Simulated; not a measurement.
## SiC: wurtzite against rock salt under pressure

Which form of SiC has the lower enthalpy, and does pressure change the order? Both are relaxed at the same set pressures.

Calculated with an electronic-structure code, PBEsol, PAW files of the set soft_1, cutoff 600 eV, Fermi–Dirac smearing 0.02 eV, k-mesh 10×10×6, no spin polarisation, no spin-orbit coupling.

The rock salt cell takes smearing 0.05 eV and a 18×18×18 mesh.

Near zero pressure the wurtzite cell (P6_3mc, 4 atoms) is a = 3.0759 Å, b = 3.0759 Å, c = 5.0477 Å, α = 90.00°, β = 90.00°, γ = 120.00°; the rock salt cell (Fm-3m, 2 atoms) is a = 2.8527 Å, b = 2.8527 Å, c = 2.8527 Å, α = 60.00°, β = 60.00°, γ = 60.00°.

```
P (GPa)  V, wurtzite (Å³)  V, rock salt (Å³)  ΔE (meV)  ΔH = ΔE + PΔV (meV)
     −4            21.068             16.681    1303.9               1413.4
      0            20.679             16.415    1305.5               1305.5
      5            20.239             16.111    1303.4               1174.6
     10            19.841             15.830    1298.0               1047.6
     20            19.141             15.347    1277.8                804.1
     30            18.542             14.931    1249.3                573.2
```

Values are for a formula unit, differences are rock salt less wurtzite, and 1 GPa Å³ = 6.2415 meV. **Question.** Give ΔH at 15 GPa, a row left out above, and the pressure at which the two forms cross, if they do.

Least squares with ΔH = h0 + h1 P + h2 P² gives h0 = 1305.8 meV, h1 = −26.52 meV/GPa and h2 = 0.070 meV/GPa². Since dH/dP = V, the slope should equal ΔV: −4.264 Å³ × 6.2415 = −26.61 meV/GPa at 0 GPa. At 15 GPa the fit gives 923.8 meV. The run itself gives 924.2 meV, so the estimate misses by 0.4 meV; the fitted rows themselves lie up to 0.6 meV off the law.

ΔH keeps its sign from -4 to 30 GPa, so the wurtzite form stays lower over the range; the rock salt form is denser and gains with pressure. This compares two forms alone, at zero temperature, without vibrations or barriers; other forms may lie lower. At this level the zinc blende form lies below both at 0 GPa.

Wall times in the study that this comes from, which may hold more runs than are used here (PBEsol, SiC, cutoff 600 eV), on shared hosts:

| run | atoms | k-mesh | hardware | runs | wall time |
| --- | --- | --- | --- | --- | --- |
| cell relaxation | 4 | 10×10×6 | 4 threads of Arm Neoverse V1 | 1 | 6.1 s |
| cell relaxation and bands | 4 | 10×10×6 | 4 threads of Arm Neoverse V1 | 7 | 5.2 to 9.5 s each |
| cell relaxation | 2 | 18×18×18 | 4 threads of Arm Neoverse V1 | 8 | 1.8 to 4.5 s each |
| cell relaxation and bands | 2 | 11×11×11 | 4 threads of Arm Neoverse N1 | 1 | 3.9 s |

[Logs are printed without paths, hosts, clocks, repeated set-up lines and the standing remarks that a program may print on its own settings, such as how far it seeks lower states.]
